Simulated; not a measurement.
# GaAs/InP: band offsets and transmission through a thin layer, part 5 of 5

Is the second crystal in GaAs/InP a barrier for electrons, for holes, or both? The lead is GaAs zinc blende(111) and the layer set into it InP zinc blende(111), on a common net of side 4.214 Å (+3.6 % and +0.0 % against typed lattice constants near PBE's). Layer spacings come from each crystal relaxed along the normal on that net, and the joins take bond lengths estimated from both crystals. The first steps treat the bulk crystals alone. r2SCAN has lattice constants of its own, so the true strain differs.

r2SCAN DFT, plane waves, PAW files (the session's first sound run).

So far. Step 13 (T(E) with relaxed joins, stack GaAs 10 / InP 6, barrier …): At the listed wavevectors the lead's channels close after -0.08 eV and open again at +0.22 eV (grid energies). At +0.42 eV, 0.2 eV over the upper of these grid energies, the mean transmission is 0.28, and at -0.28 eV it is 0.63. In the worse lead the potential repeats within 35 meV, which the program flags as too much for a lead, so a field runs through the lead, as a polar stacking gives, or the lead is short.

## 15. A check of the settings

In this try the input is made faulty on purpose, to show what that does.

This step: r2SCAN DFT, plane waves, PAW files; ballistic transmission by layer matching, the first crystal as both leads; changed: scf.max_iter = 3.

System of this step: GaAs (10) / InP (2). The cell holds 12 atoms: 5 As, 5 Ga, 1 P and 1 In. Its edges and angles: a = 4.214 Å, b = 4.214 Å, c = 19.413 Å, α = 90.0°, β = 90.0°, γ = 120.0°. Regions: 0: GaAs, 10 atoms (5 As and 5 Ga); 1: InP, 2 atoms (1 P and 1 In). The structure's axis is c.

input.yaml reads:

```yaml
crystal:
  lattice:
    - [4.214, 0.0, 0.0]
    - [-2.107, 3.6494310515, 0.0]
    - [0.0, 0.0, 19.4129969554]
  atoms:
    - { symbol: As, position: [0.0, 0.0, 0.0] }
    - { symbol: Ga, position: [0.3333333333, 0.6666666667, 0.0384816489] }
    - { symbol: As, position: [0.3333333333, 0.6666666667, 0.1650508297] }
    - { symbol: Ga, position: [0.6666666667, 0.3333333333, 0.2035324786] }
    - { symbol: As, position: [0.6666666667, 0.3333333333, 0.3301016595] }
    - { symbol: Ga, position: [0.0, 0.0, 0.3685833083] }
    - { symbol: As, position: [0.0, 0.0, 0.4951524892] }
    - { symbol: Ga, position: [0.3333333333, 0.6666666667, 0.5336341381] }
    - { symbol: As, position: [0.3333333333, 0.6666666667, 0.660203319] }
    - { symbol: Ga, position: [0.6666666667, 0.3333333333, 0.6986849678] }
    - { symbol: P, position: [0.6666666667, 0.3333333333, 0.8196860606] }
    - { symbol: In, position: [0.0, 0.0, 0.8625151051] }
kpoints:
  mp_grid: { grid: [8, 8, 1] }
scf:
  occupations: { method: fermi_dirac, width: 0.02585 }
  max_iter: 3
hamiltonian:
  xc: r2scan
output:
  eigenvalues: true
  transmission:
    leads: [[4, 6]]
    kpoints: [[0.0, 0.0], [-0.0469, 0.0234]]
    e_range: [-1.63, 2.17]
    de: 0.05
  write_potential: true
  write_density: true
  volumetric_format: npy
```

Command:

```
$ dft run input.yaml --threads 4 --pin off --max-ram 10240MiB --backend cpu --events-out ev --progress --plain --runs-dir out
```

Numbers of over 12 decimals in the logs are rounded to 6 here.

Log:

```text
Engine: dft, aarch64-unknown-linux-gnu
Pseudopotentials: kind: paw
Pseudopotential: As, paw, valence charge 15, recommended cutoff 500 eV (meta_gga), As.paw
Pseudopotential: Ga, paw, valence charge 13, recommended cutoff 500 eV (meta_gga), Ga.paw
Pseudopotential: P, paw, valence charge 5, recommended cutoff 500 eV (meta_gga), P.paw
Pseudopotential: In, paw, valence charge 13, recommended cutoff 500 eV (meta_gga), In.paw
Functional definition: r2SCAN
  parameter k0 = 0.174
  parameter k1 = 0.065
  parameter a1 = 4.9479
  exchange = r2scan_x(k0 = k0, k1 = k1, a1 = a1)
  correlation = r2scan_c
Crystal: 12 atoms, lattice volume = 298.547 Å³
Basis set: ecut = 500 eV, 7649 PW (Γ), exchange–correlation on 128×128×576 points (64 copies of the dense FFT grid, shifted against one another)
Bands: 95, of which v1, the nominal top of the filled ones, is band 79 counted from 1 (78 counted from 0)
Symmetry: 6 space group operations
Space group: P3m1 (ITA 156), of the structure as read, at distance tolerance 6.7e-5 Å
k-points: 10 of 64 (time reversal used)
Non-local potential: As, projectors of the file, l = 0: 2, l = 1: 2, l = 2: 3, l = 3: 1
Non-local potential: Ga, projectors of the file, l = 0: 2, l = 1: 2, l = 2: 3, l = 3: 1
Non-local potential: P, projectors of the file, l = 0: 2, l = 1: 2, l = 2: 2
Non-local potential: In, projectors of the file, l = 0: 2, l = 1: 2, l = 2: 2, l = 3: 2
PAW form: soft (Blöchl's): semilocal exchange-correlation on the pseudo side does not see the compensation charge
PAW frozen core: As, regenerated for the run's functional (the file was generated under x = pbe(κ = 0.804, μ = 0.219515), c = pbe(β = 0.066725))
PAW frozen core: Ga, regenerated for the run's functional (the file was generated under x = pbe(κ = 0.804, μ = 0.219515), c = pbe(β = 0.066725))
PAW frozen core: P, regenerated for the run's functional (the file was generated under x = pbe(κ = 0.804, μ = 0.219515), c = pbe(β = 0.066725))
PAW frozen core: In, regenerated for the run's functional (the file was generated under x = pbe(κ = 0.804, μ = 0.219515), c = pbe(β = 0.066725))
PAW one-centre angular grid: As, 590 points (default); XC on 160 Gauss nodes
PAW one-centre angular grid: Ga, 590 points (default); XC on 160 Gauss nodes
PAW one-centre angular grid: P, 302 points (default); XC on 160 Gauss nodes
PAW one-centre angular grid: In, 590 points (default); XC on 289 of its mesh's 2783 points in the sphere
Initial density: superposition of atomic densities (neutral atoms: chi_scale 0, normalization atom), corrected by the library's trained network
Initial wavefunctions: pseudopotential atomic-orbital guess
Functional: x = r2scan, c = r2scan; τ floored in thin density (d = 2e-4 eV/Å³)
SCF iter   1: F=—  HF=-49649.941571 eV  |F-HF|=—  |Δ(HF+E_count)|=         —  Δρ=7.26e-3  dr2=6.98e-2  dr2_τ=2.58e-2  ethr=1.77e-3  ⟨swp⟩=6.7  Hψ=9449  notcnv=0
preconditioner: auto → Resta (q_TF=auto, 2.454 Å⁻¹)  ε∞=3.3  [insulator: Δε(μ)=0.402 eV  Ē_g=14.765 eV  σ=0.026 eV  W_gap=1.00  n_scr=80 (ndim 8)  ℏωp=22.3 eV  f_vac=0.094  D(μ)=0.00/eV (n_scr^D=0)  ε∞_Penn≈3.3]
SCF iter   2: F=—  HF=-49649.975754 eV  |F-HF|=—  |Δ(HF+E_count)|=   3.42e-2  Δρ=2.32e-3  dr2=1.02e-2  dr2_τ=2.53e-4  ethr=4.42e-5  ⟨swp⟩=6.7  Hψ=5955  notcnv=0
SCF iter   3: F=—  HF=-49649.976073 eV  |F-HF|=—  |Δ(HF+E_count)|=   3.19e-4  Δρ=1.63e-3  dr2=4.08e-3  dr2_τ=3.84e-5  ethr=6.44e-6  ⟨swp⟩=4.8  Hψ=4792  notcnv=0
Error: did not converge after 3 iterations: dr2 = 4.08e-3 (threshold 1.00e-7), under the density mixer `msr1`, which `scf.mixing.algorithm: auto` chose by the deck's other keys (type `scf.mixing.algorithm: msr1` to keep it); raise `scf.max_iter`, which need not help a stalled SCF, or adjust the mixing (`scf.mixing`) or, under a smearing, its width (`scf.occupations.width`, in either direction: another width is another result); this SCF holds its density and magnetisation to the symmetry operations that it keeps, and cannot end on a state that breaks one of them: if the state sought breaks one, re-run with `crystal.symmetry.detect: [rest of the remark cut]
```

Run time: 13 s. Hardware: 4 threads of Arm Neoverse V2, shared host; peak memory 1.5 GiB.

No converged result was reached; the numbers in the log don't describe the system.

The program's message: “Error: did not converge after 3 iterations: dr2 = 4.08e-3 (threshold 1.00e-7), under the density mixer `msr1`, which `scf.mixing.algorithm: auto` chose by the deck's other keys (type `scf.mixing.algor …”

The fault put into the input: too few SCF iterations (scf.max_iter = 3).

## 16. Results

| Quantity | Value |
| --- | --- |
| valence-band offset (barrier less lead) | -0.334 eV |
| conduction-band offset (barrier less lead) | 0.298 eV |
| valence-band offset, relaxed joins | -0.303 eV |
| conduction-band offset, relaxed joins | 0.329 eV |

In words: On joins as laid the valence offset is -0.33 eV and the conduction offset +0.30 eV. The second crystal's gap straddles the lead's (type I), so it is a barrier for electrons and for holes. The averaged potential climbs by up to 0.076 eV across a window, a built-in field, so the offset depends on where it is read. The offsets join the lowest edges, whatever their valley, so carriers of one wavevector can meet a higher barrier. On relaxed joins the offsets are -0.30 and +0.33 eV, of the same type. r2SCAN still narrows gaps, if less than LDA and GGA do, and that error enters the offsets. The transmission is the mean over the listed wavevectors alone, without spin-orbit coupling.

[Logs are printed without paths, hosts, clocks, repeated set-up lines and the standing remarks that a program may print on its own settings, such as how far it seeks lower states.]

[Hosts, paths, dates, database ids (printed as entryN), source tags and the programs' standing remarks are cut or masked in the printed files.]
